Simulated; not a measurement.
# Simulated STM of Ru(0001)-(2x1)-Si surface alloy, part 2 of 3

What would an STM show on Ru(0001)-(2x1)-Si surface alloy at several biases?

Plane-wave DFT, PBE-D3(BJ), built-in PAW (the session's first sound run).

So far, work function, upper face (eV): step 2 (relaxing the slab) 4.60.

**3. Images and spectra**

This step: plane-wave DFT, PBE-D3(BJ), built-in PAW; Tersoff-Hamann images.

In the Tersoff-Hamann model the current follows the density of the states between the Fermi level and the bias, at the tip's place. That density is a faint tail, so the mesh is dense, empty bands are added and converged tightly, and narrow windows give the spectrum.

input.yaml reads:

```yaml
crystal:
  lattice:
    - [5.4, 0.0, 0.0]
    - [1.35, 2.3382685902, 0.0]
    - [0.0, 0.0, 23.7152]
  atoms:
    - { symbol: Ru, position: [0.33333333, 0.66666667, 0.3584199163] }
    - { symbol: Ru, position: [0.83333333, 0.66666667, 0.3584199163] }
    - { symbol: Ru, position: [0.0, 0.0, 0.4485899339] }
    - { symbol: Ru, position: [0.5, 0.0, 0.4485899339] }
    - { symbol: Ru, position: [0.3280258024, 0.6719741976, 0.5373359229] }
    - { symbol: Ru, position: [0.8323601423, 0.6676398577, 0.5382946882] }
    - { symbol: Ru, position: [0.0136042899, -0.0136042899, 0.6294506353] }
    - { symbol: Si, position: [0.4985827934, 0.0014172066, 0.623924062] }
kpoints:
  mp_grid: { grid: [12, 24, 1] }
hamiltonian:
  xc: pbe
  dispersion: d3bj
scf:
  occupations: { method: fermi_dirac, width: 0.05 }
  convergence: { dr2_threshold: 1.0e-09 }
  n_extra_bands: 18
efield:
  axis: 3
  dipole_correction: true
  ramp_position: 0.97
  ramp_width: 0.06
output:
  band_densities:
    - { e_range: [-0.2, 0] }
    - { e_range: [-0.7, 0] }
    - { e_range: [-1.5, 0] }
    - { e_range: [0, 0.2] }
    - { e_range: [0, 0.7] }
    - { e_range: [0, 1.5] }
    - { e_range: [-2.0, -1.8] }
    - { e_range: [-1.8, -1.6] }
    - { e_range: [-1.6, -1.4] }
    - { e_range: [-1.4, -1.2] }
    - { e_range: [-1.2, -1.0] }
    - { e_range: [-1.0, -0.8] }
    - { e_range: [-0.8, -0.6] }
    - { e_range: [-0.6, -0.4] }
    - { e_range: [-0.4, -0.2] }
    - { e_range: [0.2, 0.4] }
    - { e_range: [0.4, 0.6] }
    - { e_range: [0.6, 0.8] }
    - { e_range: [0.8, 1.0] }
    - { e_range: [1.0, 1.2] }
    - { e_range: [1.2, 1.4] }
    - { e_range: [1.4, 1.6] }
    - { e_range: [1.6, 1.8] }
    - { e_range: [1.8, 2.0] }
  band_residual_tolerance: 0.0001
  dos: { projected: true, e_range: [-5, 4] }
  write_potential: true
  write_density: true
  volumetric_format: npy
```

Launch:

```bash
> dft run input.yaml --threads 2 --pin off --max-ram 3072MiB --backend cpu --events-out ev --progress --plain --runs-dir out
```

Numbers of over 12 decimals in the logs are rounded to 6 here.

What it wrote:

```text
[...]
Crystal: 8 atoms, lattice volume = 299.444 Å³
Basis set: ecut = 420 eV, 5873 PW (Γ)
Bands: 76, of which v1, the nominal top of the filled ones, is band 58 counted from 1 (57 counted from 0)
Symmetry: 2 space group operations
[...]
k-points: 85 of 288 (time reversal used)
[...]
SCF iter   1: F=—  HF=-41787.408562 eV  |F-HF|=—  |Δ(HF+E_count)|=         —  Δρ=1.20e-2  dr2=3.10e0  ethr=1.77e-3  p=0.045 e·Å  D=2.71e-2 V/Å  ΔV_dip=-0.64 eV  dr2_dipole=8.18e-1  V_vac-E_F(+/−)=4.18/4.82 eV  ⟨swp⟩=8.3  Hψ=29511  notcnv=0  defer=213
[...]
SCF iter  11: F=-41787.347862 eV  HF=-41787.347862 eV  |F-HF|=6.77e-10  |Δ(HF+E_count)|=   1.44e-8  Δρ=2.69e-7  dr2=2.02e-10  ethr=1.00e-12  p=0.039 e·Å  D=2.35e-2 V/Å  ΔV_dip=-0.56 eV  dr2_dipole=5.95e-15  V_vac-E_F(+/−)=4.58/5.13 eV  ⟨swp⟩=19.4  Hψ=25257  notcnv=0
SCF 1 converged in 11 iterations: F = -41787.347862 eV  dr2 = 2.02e-10
[...]
NSCF: frozen V_eff on 16 k-points
efield: sawtooth ramp at fractional position 0.9700 (kept from the solve that this one continues, or follows in the run), width 0.0600; the density the first Hamiltonian is built on has a dipole p = 0.039 e·Å; the dipole correction subtracts the counter field D = 2.35e-2 V/Å, which shifts the + side's vacuum level by -0.56 eV against the − side's; the planar-averaged density in the ramp window peaks in size at 2.6e-6 e/Å³
WARN: The output density's exchange-correlation potential varies sharply where the density is thin. Do not read a vacuum level from v_tot or v_xc, or from such a field of the output density. On a cell that repeats whose density bears no net charge and no dipole along the vacuum's axis use v_es (v_loc + v_h of the components); under efield.dipole_correction with no amplitude use v_es + v_field, which holds any externa [...]
SCF converged after 11 iterations
Free energy (F): -41787.347862 eV
[...]
Internal energy: -41787.278367 eV  (E = F + TS)
E sigma→0 (E₀):  -41787.313115 eV
Entropy (-TS):   -0.069495 eV (-8.687 meV/atom)
Fermi energy:    4.941455 eV
Dipole field:    D = 0.023482 V/Å  (p = 0.038860 e·Å, saw-weighted, corrected)
Work function:   Φ+ = 4.5763 eV   Φ− = 5.1332 eV
[...]
--- Band table (eV; the first three rows and the last of 85) ---
  k-point 0: bands = [... 54 lower, 4.0516, 4.3079, 4.7321, 5.1206, 5.2139, 5.4064, 5.5947, 5.6328, ... 14 higher]
  k-point 1: bands = [... 54 lower, 4.0906, 4.2875, 4.7940, 5.0303, 5.1276, 5.2640, 5.4068, 5.6537, ... 14 higher]
  k-point 2: bands = [... 54 lower, 4.0833, 4.2331, 4.7059, 4.8309, 4.9092, 5.0718, 5.3726, 5.4481, ... 14 higher]
  k-point 84: bands = [... 54 lower, 4.0955, 4.7917, 4.9783, 5.1340, 5.4375, 5.6683, 6.0844, 6.2650, ... 14 higher]
--- Band densities, each state counted as filled ---
  window                                       electrons  max residual (eV)  cut levels
  e_range: [-0.2, 0]                            1.659722             6.6e-6           0
  e_range: [-0.7, 0]                            5.638889             6.6e-6           0
  e_range: [-1.5, 0]                           13.437500             6.6e-6           0
  e_range: [0, 0.2]                             1.652778             4.9e-5           0
  e_range: [0, 0.7]                             6.555556             4.9e-5           0
  e_range: [0, 1.5]                            15.215278             4.9e-5           0
  e_range: [-2, -1.8]                           2.645833             3.2e-6           0
  e_range: [-1.8, -1.6]                         2.354167             3.4e-6           0
  e_range: [-1.6, -1.4]                         1.847222             3.2e-6           0
  e_range: [-1.4, -1.2]                         1.881944             3.2e-6           0
  e_range: [-1.2, -1]                           1.986111             2.9e-6           0
  e_range: [-1, -0.8]                           1.895833             3.2e-6           0
  e_range: [-0.8, -0.6]                         1.951389             2.8e-6           0
  e_range: [-0.6, -0.4]                         1.576389             3.0e-6           0
  e_range: [-0.4, -0.2]                         1.520833             3.0e-6           0
  e_range: [0.2, 0.4]                           1.770833             4.6e-5           0
  e_range: [0.4, 0.6]                           2.395833             4.9e-5           0
  e_range: [0.6, 0.8]                           1.722222             3.3e-5           0
  e_range: [0.8, 1]                             1.569444             3.5e-5           0
  e_range: [1, 1.2]                             2.527778             3.5e-5           0
  e_range: [1.2, 1.4]                           2.534722             3.3e-5           0
  e_range: [1.4, 1.6]                           1.763889             3.2e-5           0
  e_range: [1.6, 1.8]                           1.020833             3.1e-5           0
  e_range: [1.8, 2]                             1.180556             3.0e-5           0
```

The job ended after 54 s (2 threads of AMD EPYC 9R45, shared host; peak memory 2.1 GiB; 1.8 min of CPU time).

In the SCF lines HF is the Harris–Foulkes energy and dr2 the Hartree energy of the density residual, in eV; the loop may stop once dr2 is under the threshold and the program's other checks hold. Hψ counts applications of the Hamiltonian.

Numbers from this step:

| Item | Value |
| --- | --- |
| energy at zero smearing | -41787.3131 eV |
| work function, upper face | 4.576 eV |
| work function, lower face | 5.133 eV |
| dipole along the normal | 0.03886 e·Å |
| decay constant at -0.2 V | 1.161 Å⁻¹ |
| decay constant at -0.7 V | 1.177 Å⁻¹ |
| decay constant at -1.5 V | 1.199 Å⁻¹ |
| decay constant at +0.2 V | 1.094 Å⁻¹ |
| decay constant at +0.7 V | 1.097 Å⁻¹ |
| decay constant at +1.5 V | 1.079 Å⁻¹ |
| step between the vacuum levels | -0.5569 eV |

Tip height over the top atom over a1 and a2. Constant current at the density 5.629e-05 e/Å^3, sample bias +0.2 V.

Values in Å, 12 rows by 16 columns, each cell a mean:
```
3.64 3.63 3.60 3.55 3.49 3.43 3.38 3.35 3.34 3.35 3.39 3.43 3.50 3.55 3.60 3.63
3.63 3.63 3.60 3.56 3.49 3.43 3.38 3.34 3.33 3.35 3.39 3.43 3.49 3.54 3.59 3.62
3.63 3.62 3.60 3.56 3.49 3.43 3.38 3.34 3.33 3.35 3.39 3.43 3.49 3.54 3.58 3.61
3.62 3.61 3.59 3.55 3.49 3.43 3.38 3.34 3.33 3.35 3.39 3.43 3.49 3.54 3.58 3.60
3.61 3.61 3.58 3.55 3.49 3.43 3.38 3.34 3.33 3.35 3.39 3.43 3.49 3.54 3.57 3.60
3.61 3.60 3.58 3.54 3.49 3.43 3.38 3.34 3.32 3.34 3.39 3.44 3.50 3.54 3.58 3.60
3.61 3.60 3.57 3.54 3.48 3.43 3.38 3.34 3.33 3.34 3.39 3.44 3.50 3.55 3.58 3.60
3.61 3.60 3.57 3.53 3.48 3.43 3.38 3.34 3.33 3.34 3.39 3.44 3.51 3.56 3.59 3.61
3.62 3.60 3.57 3.53 3.47 3.42 3.38 3.34 3.33 3.35 3.39 3.44 3.51 3.56 3.60 3.62
3.63 3.61 3.58 3.54 3.47 3.42 3.38 3.35 3.33 3.35 3.39 3.44 3.51 3.56 3.60 3.63
3.64 3.62 3.59 3.54 3.48 3.42 3.38 3.35 3.34 3.35 3.39 3.44 3.51 3.56 3.60 3.63
3.64 3.63 3.59 3.55 3.48 3.43 3.38 3.35 3.34 3.35 3.39 3.43 3.50 3.56 3.60 3.63
```
Columns: a1 from 0 to 0.95; rows upwards: a2 from 0 to 0.95.

Tip height over the top atom over a1 and a2. Constant current at the density 1.993e-04 e/Å^3, sample bias +0.7 V.

Ten even steps from '0' (3.23 Å) to '9' (3.68 Å):
```
99987642100012457899
99987643100012456899
99987643100012456889
99987643100012456789
99987643100012456789
99987643100012456789
99987643100012456789
99987643100012456789
99887643100012456789
99887643100012456789
99887643100012457889
99887543100012457889
99887542100012457889
99887542100012467899
99887542100012467899
99987542100012467899
99987542100012457899
99987542100012457899
99987642100012457899
99987642100012457899
```
Columns: a1 from 0 to 0.95; rows upwards: a2 from 0 to 0.95.

Tip height over the top atom over a1 and a2. Constant current at the density 3.783e-05 e/Å^3, sample bias -0.2 V.

Values in Å, 12 rows by 16 columns, each cell a mean:
```
3.71 3.69 3.64 3.57 3.46 3.33 3.21 3.13 3.13 3.19 3.29 3.40 3.51 3.59 3.66 3.69
3.70 3.69 3.64 3.58 3.46 3.34 3.22 3.13 3.13 3.19 3.29 3.40 3.51 3.59 3.65 3.69
3.69 3.68 3.64 3.58 3.47 3.35 3.23 3.14 3.12 3.19 3.29 3.40 3.51 3.58 3.64 3.68
3.69 3.67 3.63 3.57 3.47 3.35 3.23 3.14 3.12 3.19 3.29 3.40 3.51 3.58 3.64 3.67
3.68 3.66 3.63 3.56 3.46 3.35 3.23 3.14 3.12 3.19 3.29 3.40 3.51 3.58 3.64 3.67
3.68 3.66 3.62 3.56 3.45 3.34 3.23 3.14 3.12 3.19 3.30 3.41 3.52 3.59 3.64 3.67
3.68 3.65 3.61 3.55 3.44 3.33 3.22 3.14 3.12 3.19 3.30 3.41 3.52 3.59 3.65 3.67
3.68 3.66 3.61 3.54 3.43 3.33 3.22 3.14 3.12 3.19 3.30 3.41 3.53 3.60 3.65 3.68
3.69 3.66 3.61 3.54 3.43 3.32 3.21 3.13 3.12 3.19 3.30 3.41 3.53 3.61 3.66 3.69
3.70 3.67 3.62 3.55 3.43 3.32 3.21 3.13 3.13 3.19 3.30 3.41 3.53 3.61 3.66 3.69
3.70 3.68 3.63 3.56 3.44 3.32 3.21 3.13 3.13 3.19 3.29 3.41 3.52 3.61 3.66 3.70
3.71 3.69 3.64 3.56 3.45 3.33 3.21 3.13 3.13 3.19 3.29 3.40 3.52 3.60 3.66 3.70
```
Columns: a1 from 0 to 0.95; rows upwards: a2 from 0 to 0.95.

Tip height over the top atom over a1 and a2. Constant current at the density 1.378e-04 e/Å^3, sample bias -1.5 V.

Values in Å, 12 rows by 16 columns, each cell a mean:
```
3.65 3.65 3.62 3.58 3.50 3.43 3.36 3.30 3.27 3.28 3.32 3.39 3.47 3.54 3.60 3.64
3.65 3.65 3.62 3.58 3.51 3.43 3.36 3.30 3.26 3.28 3.32 3.39 3.47 3.54 3.60 3.63
3.65 3.65 3.62 3.58 3.51 3.43 3.36 3.30 3.26 3.28 3.32 3.39 3.47 3.54 3.59 3.63
3.65 3.64 3.62 3.58 3.51 3.43 3.36 3.29 3.26 3.27 3.32 3.39 3.47 3.54 3.59 3.63
3.65 3.64 3.62 3.58 3.51 3.43 3.36 3.29 3.26 3.27 3.32 3.39 3.47 3.54 3.59 3.63
3.65 3.64 3.61 3.57 3.50 3.43 3.36 3.29 3.26 3.27 3.32 3.39 3.48 3.54 3.59 3.63
3.65 3.64 3.61 3.57 3.50 3.43 3.36 3.29 3.26 3.27 3.32 3.39 3.48 3.54 3.59 3.63
3.65 3.64 3.61 3.57 3.50 3.43 3.36 3.30 3.26 3.27 3.32 3.39 3.48 3.54 3.60 3.63
3.65 3.64 3.61 3.57 3.50 3.43 3.36 3.30 3.26 3.27 3.32 3.39 3.48 3.55 3.60 3.63
3.65 3.64 3.62 3.57 3.50 3.43 3.35 3.30 3.26 3.27 3.32 3.39 3.48 3.55 3.60 3.64
3.65 3.65 3.62 3.57 3.50 3.43 3.35 3.30 3.26 3.28 3.32 3.39 3.48 3.54 3.60 3.64
3.65 3.65 3.62 3.58 3.50 3.43 3.36 3.30 3.27 3.28 3.32 3.39 3.48 3.54 3.60 3.64
```
Columns: a1 from 0 to 0.95; rows upwards: a2 from 0 to 0.95.

Density over a1 and a2. Constant height 3.5 Å over the top atom, sample bias +0.7 V.

Values in units of 1e-4 e/Å³, 12 rows by 16 columns, each cell a mean:
```
3.0 2.9 2.7 2.4 2.0 1.6 1.4 1.2 1.2 1.2 1.4 1.6 2.0 2.3 2.6 2.9
2.9 2.9 2.7 2.4 2.0 1.7 1.4 1.2 1.2 1.2 1.4 1.6 2.0 2.3 2.6 2.8
2.9 2.8 2.7 2.4 2.0 1.7 1.4 1.2 1.2 1.2 1.4 1.6 1.9 2.2 2.5 2.8
2.8 2.8 2.6 2.4 2.0 1.7 1.4 1.2 1.2 1.2 1.4 1.6 1.9 2.2 2.5 2.7
2.8 2.7 2.6 2.3 2.0 1.7 1.4 1.2 1.2 1.2 1.4 1.6 2.0 2.2 2.5 2.7
2.8 2.7 2.5 2.3 2.0 1.7 1.4 1.2 1.2 1.2 1.4 1.7 2.0 2.3 2.5 2.7
2.8 2.7 2.5 2.3 1.9 1.6 1.4 1.2 1.2 1.2 1.4 1.7 2.0 2.3 2.5 2.7
2.8 2.7 2.5 2.3 1.9 1.6 1.4 1.2 1.2 1.2 1.4 1.7 2.0 2.3 2.6 2.8
2.8 2.7 2.5 2.3 1.9 1.6 1.4 1.2 1.2 1.2 1.4 1.7 2.0 2.4 2.6 2.8
2.9 2.8 2.6 2.3 1.9 1.6 1.4 1.2 1.2 1.2 1.4 1.7 2.0 2.4 2.7 2.9
2.9 2.8 2.6 2.3 1.9 1.6 1.4 1.2 1.2 1.2 1.4 1.7 2.0 2.4 2.7 2.9
3.0 2.9 2.7 2.3 1.9 1.6 1.4 1.2 1.2 1.2 1.4 1.6 2.0 2.3 2.7 2.9
```
Columns: a1 from 0 to 0.95; rows upwards: a2 from 0 to 0.95.

Table of local density of states 4 A over the top atom by energy, zero at the Fermi level; values in e/(Å³ eV):

```csv
energy (eV),mean over the cell,over Si (atom 8),over Ru (atom 7)
-1.90,9.7e-6,9.8e-6,8.5e-6
-1.70,9.1e-6,8.1e-6,9.1e-6
-1.50,3.1e-5,2.6e-5,3.5e-5
-1.30,1.3e-5,9.1e-6,1.8e-5
-1.10,6.3e-6,4.5e-6,8.3e-6
-0.90,6.6e-6,5.5e-6,7.5e-6
-0.70,1.9e-5,1.1e-5,2.5e-5
-0.50,2.7e-5,1.8e-5,3.6e-5
-0.30,5.7e-5,3.8e-5,7.8e-5
-0.10,6.0e-5,3.1e-5,9.3e-5
0.10,9.5e-5,7.1e-5,1.2e-4
0.30,1.0e-4,7.4e-5,1.3e-4
0.50,1.2e-4,5.4e-5,1.8e-4
0.70,4.5e-5,1.9e-5,7.7e-5
0.90,2.7e-5,1.5e-5,4.2e-5
1.10,3.4e-5,2.1e-5,5.3e-5
1.30,7.9e-5,4.8e-5,1.2e-4
1.50,1.2e-4,8.0e-5,1.7e-4
1.70,8.6e-5,5.5e-5,1.2e-4
1.90,1.3e-4,1.1e-4,1.6e-4
```

States from 0 to 0.2 eV. Planar mean of the window's density against height over the top atom:

```
height over the top atom (Å)  planar mean of the window's density (e/Å³)
                        1.50                                     0.00299
                        1.75                                     0.00193
                        2.00                                     0.00121
                        2.25                                      7.4e-4
                        2.50                                      4.5e-4
                        2.75                                      2.7e-4
                        3.00                                      1.6e-4
                        3.25                                      9.6e-5
                        3.50                                      5.6e-5
                        3.75                                      3.3e-5
                        4.00                                      1.9e-5
                        4.25                                      1.1e-5
                        4.50                                      6.3e-6
                        4.75                                      3.6e-6
                        5.00                                      2.0e-6
                        5.25                                      1.2e-6
                        5.50                                      6.6e-7
                        5.75                                      3.8e-7
                        6.00                                      2.1e-7
                        6.25                                      1.2e-7
                        6.50                                      6.9e-8
                        6.75                                      3.9e-8
                        7.00                                      2.2e-8
```

Projected DOS per atom over height of the atomic layer and energy from the Fermi level. Layers: Ru2 Ru2 Ru2 SiRu from below.

Ten even steps from '0' (0.17 states/eV) to '9' (2.32 states/eV), each cell a mean:
```
0000
0001
0001
0001
1011
2231
6862
5542
6542
5333
4224
6244
6343
7444
9655
7553
6673
3454
4442
5563
4432
4531
```
Columns: height of the atomic layer (Å) from 8.5 to 14.9; rows upwards: energy from the Fermi level (eV) from -4.97 to 3.92.

Band density in the ca plane at fractional y = 0.000, with atoms of Ru and Si within 0.2 Å of it.

Values in Å⁻³, 8 rows by 16 columns, each cell a mean:
```
0.00 0.00 0.01 0.01 0.04 0.03 0.01 0.01 0.05 0.08 0.02 0.00 0.00 0.00 0.00 0.00
0.00 0.01 0.02 0.01 0.01 0.01 0.01 0.02 0.00 0.02 0.00 0.00 0.00 0.00 0.00 0.00
0.00 0.00 0.01 0.01 0.01 0.01 0.01 0.01 0.00 0.00 0.00 0.00 0.00 0.00 0.00 0.00
0.00 0.00 0.01 0.01 0.04 0.04 0.00 0.00 0.00 0.00 0.00 0.00 0.00 0.00 0.00 0.00
0.00 0.00 0.01 0.01 0.03 0.03 0.00 0.00 0.00 0.00 0.00 0.00 0.00 0.00 0.00 0.00
0.00 0.01 0.02 0.01 0.01 0.01 0.01 0.01 0.00 0.01 0.00 0.00 0.00 0.00 0.00 0.00
0.00 0.01 0.02 0.01 0.01 0.01 0.01 0.01 0.01 0.04 0.01 0.00 0.00 0.00 0.00 0.00
0.00 0.00 0.01 0.01 0.05 0.05 0.00 0.00 0.09 0.15 0.04 0.00 0.00 0.00 0.00 0.00
```
Columns run along c (16.0 Å, from fractional 0.24 to 0.92 of the cell), rows up along a (5.4 Å). Atoms in or near the plane, at fractional coordinates: Ru at (0.45, 0.00), Ru at (0.45, 0.50), Ru at (0.63, 0.01), Si at (0.62, 0.50).

Band density in the ca plane at fractional y = 0.000, with atoms of Ru and Si within 0.2 Å of it.

Ten steps, logarithmic in the rise over the least value, from '0' (0.00 Å⁻³) to '9' (0.63 Å⁻³), each cell a mean:
```
00112233223467763122214789875321000000000000
00122344432356543234422478753210000000000000
00123445532233322356532345532110000000000000
00123456542122222356532233321100000000000000
00123445432344432344432222221100000000000000
00122333322466653223222222221100000000000000
00122222223577763111112111222100000000000000
00122333223577763112222111222100000000000000
00123344432355543233332222221100000000000000
00123455542123322345432233321100000000000000
00123456642122212345532345432110000000000000
00123445532245432345422478653210000000000000
00122333322467652233313689875321000000000000
00112222223577763112115899986421000000000000
```
Columns run along c (16.0 Å, from fractional 0.24 to 0.92 of the cell), rows up along a (5.4 Å). Atoms in or near the plane, at fractional coordinates: Ru at (0.45, 0.00), Ru at (0.45, 0.50), Ru at (0.63, 0.01), Si at (0.62, 0.50).

Band density in the ca plane at fractional y = 0.000, with atoms of Ru and Si within 0.2 Å of it.

Values in units of 1e-1 Å⁻³, 8 rows by 16 columns, each cell a mean:
```
0.0 0.3 0.7 0.5 2.3 2.3 0.4 0.4 2.8 6.8 0.9 0.1 0.0 0.0 0.0 0.0
0.0 0.4 1.7 1.1 0.6 0.6 1.1 1.2 0.6 1.3 0.3 0.0 0.0 0.0 0.0 0.0
0.0 0.4 1.4 0.9 0.9 1.0 0.9 1.0 0.3 0.4 0.1 0.0 0.0 0.0 0.0 0.0
0.0 0.3 0.5 0.4 3.2 2.8 0.3 0.3 0.3 0.3 0.2 0.0 0.0 0.0 0.0 0.0
0.0 0.3 0.7 0.5 2.6 2.3 0.4 0.5 0.3 0.3 0.2 0.0 0.0 0.0 0.0 0.0
0.1 0.4 1.8 1.1 0.6 0.6 1.1 1.3 0.4 0.6 0.2 0.0 0.0 0.0 0.0 0.0
0.1 0.4 1.5 0.9 0.9 0.8 0.9 1.0 1.3 3.5 0.5 0.0 0.0 0.0 0.0 0.0
0.0 0.3 0.6 0.4 3.2 2.6 0.3 0.3 4.5 9.4 1.5 0.1 0.0 0.0 0.0 0.0
```
Columns run along c (16.0 Å, from fractional 0.24 to 0.92 of the cell), rows up along a (5.4 Å). Atoms in or near the plane, at fractional coordinates: Ru at (0.45, 0.00), Ru at (0.45, 0.50), Ru at (0.63, 0.01), Si at (0.62, 0.50).

By hand: a state at energy E under a flat barrier decays with κ = 0.512 √(barrier in eV) Å⁻¹. For the window at +0.2 V the mean barrier is 4.58 − (+0.10) = 4.48 eV, so κ = 1.08 Å⁻¹ for states at the zone centre; the fit gives 1.09 Å⁻¹. The two agree.

Over the biases and setpoints the corrugation runs from 0.32 to 0.60 Å.

(Part 2 of 3 ends here.)

[Logs are printed without paths, hosts, clocks, repeated set-up lines and the standing remarks that a program may print on its own settings, such as how far it seeks lower states.]

[Hosts, paths, dates, database ids (printed as entryN), source tags and the programs' standing remarks are cut or masked in the printed files.]
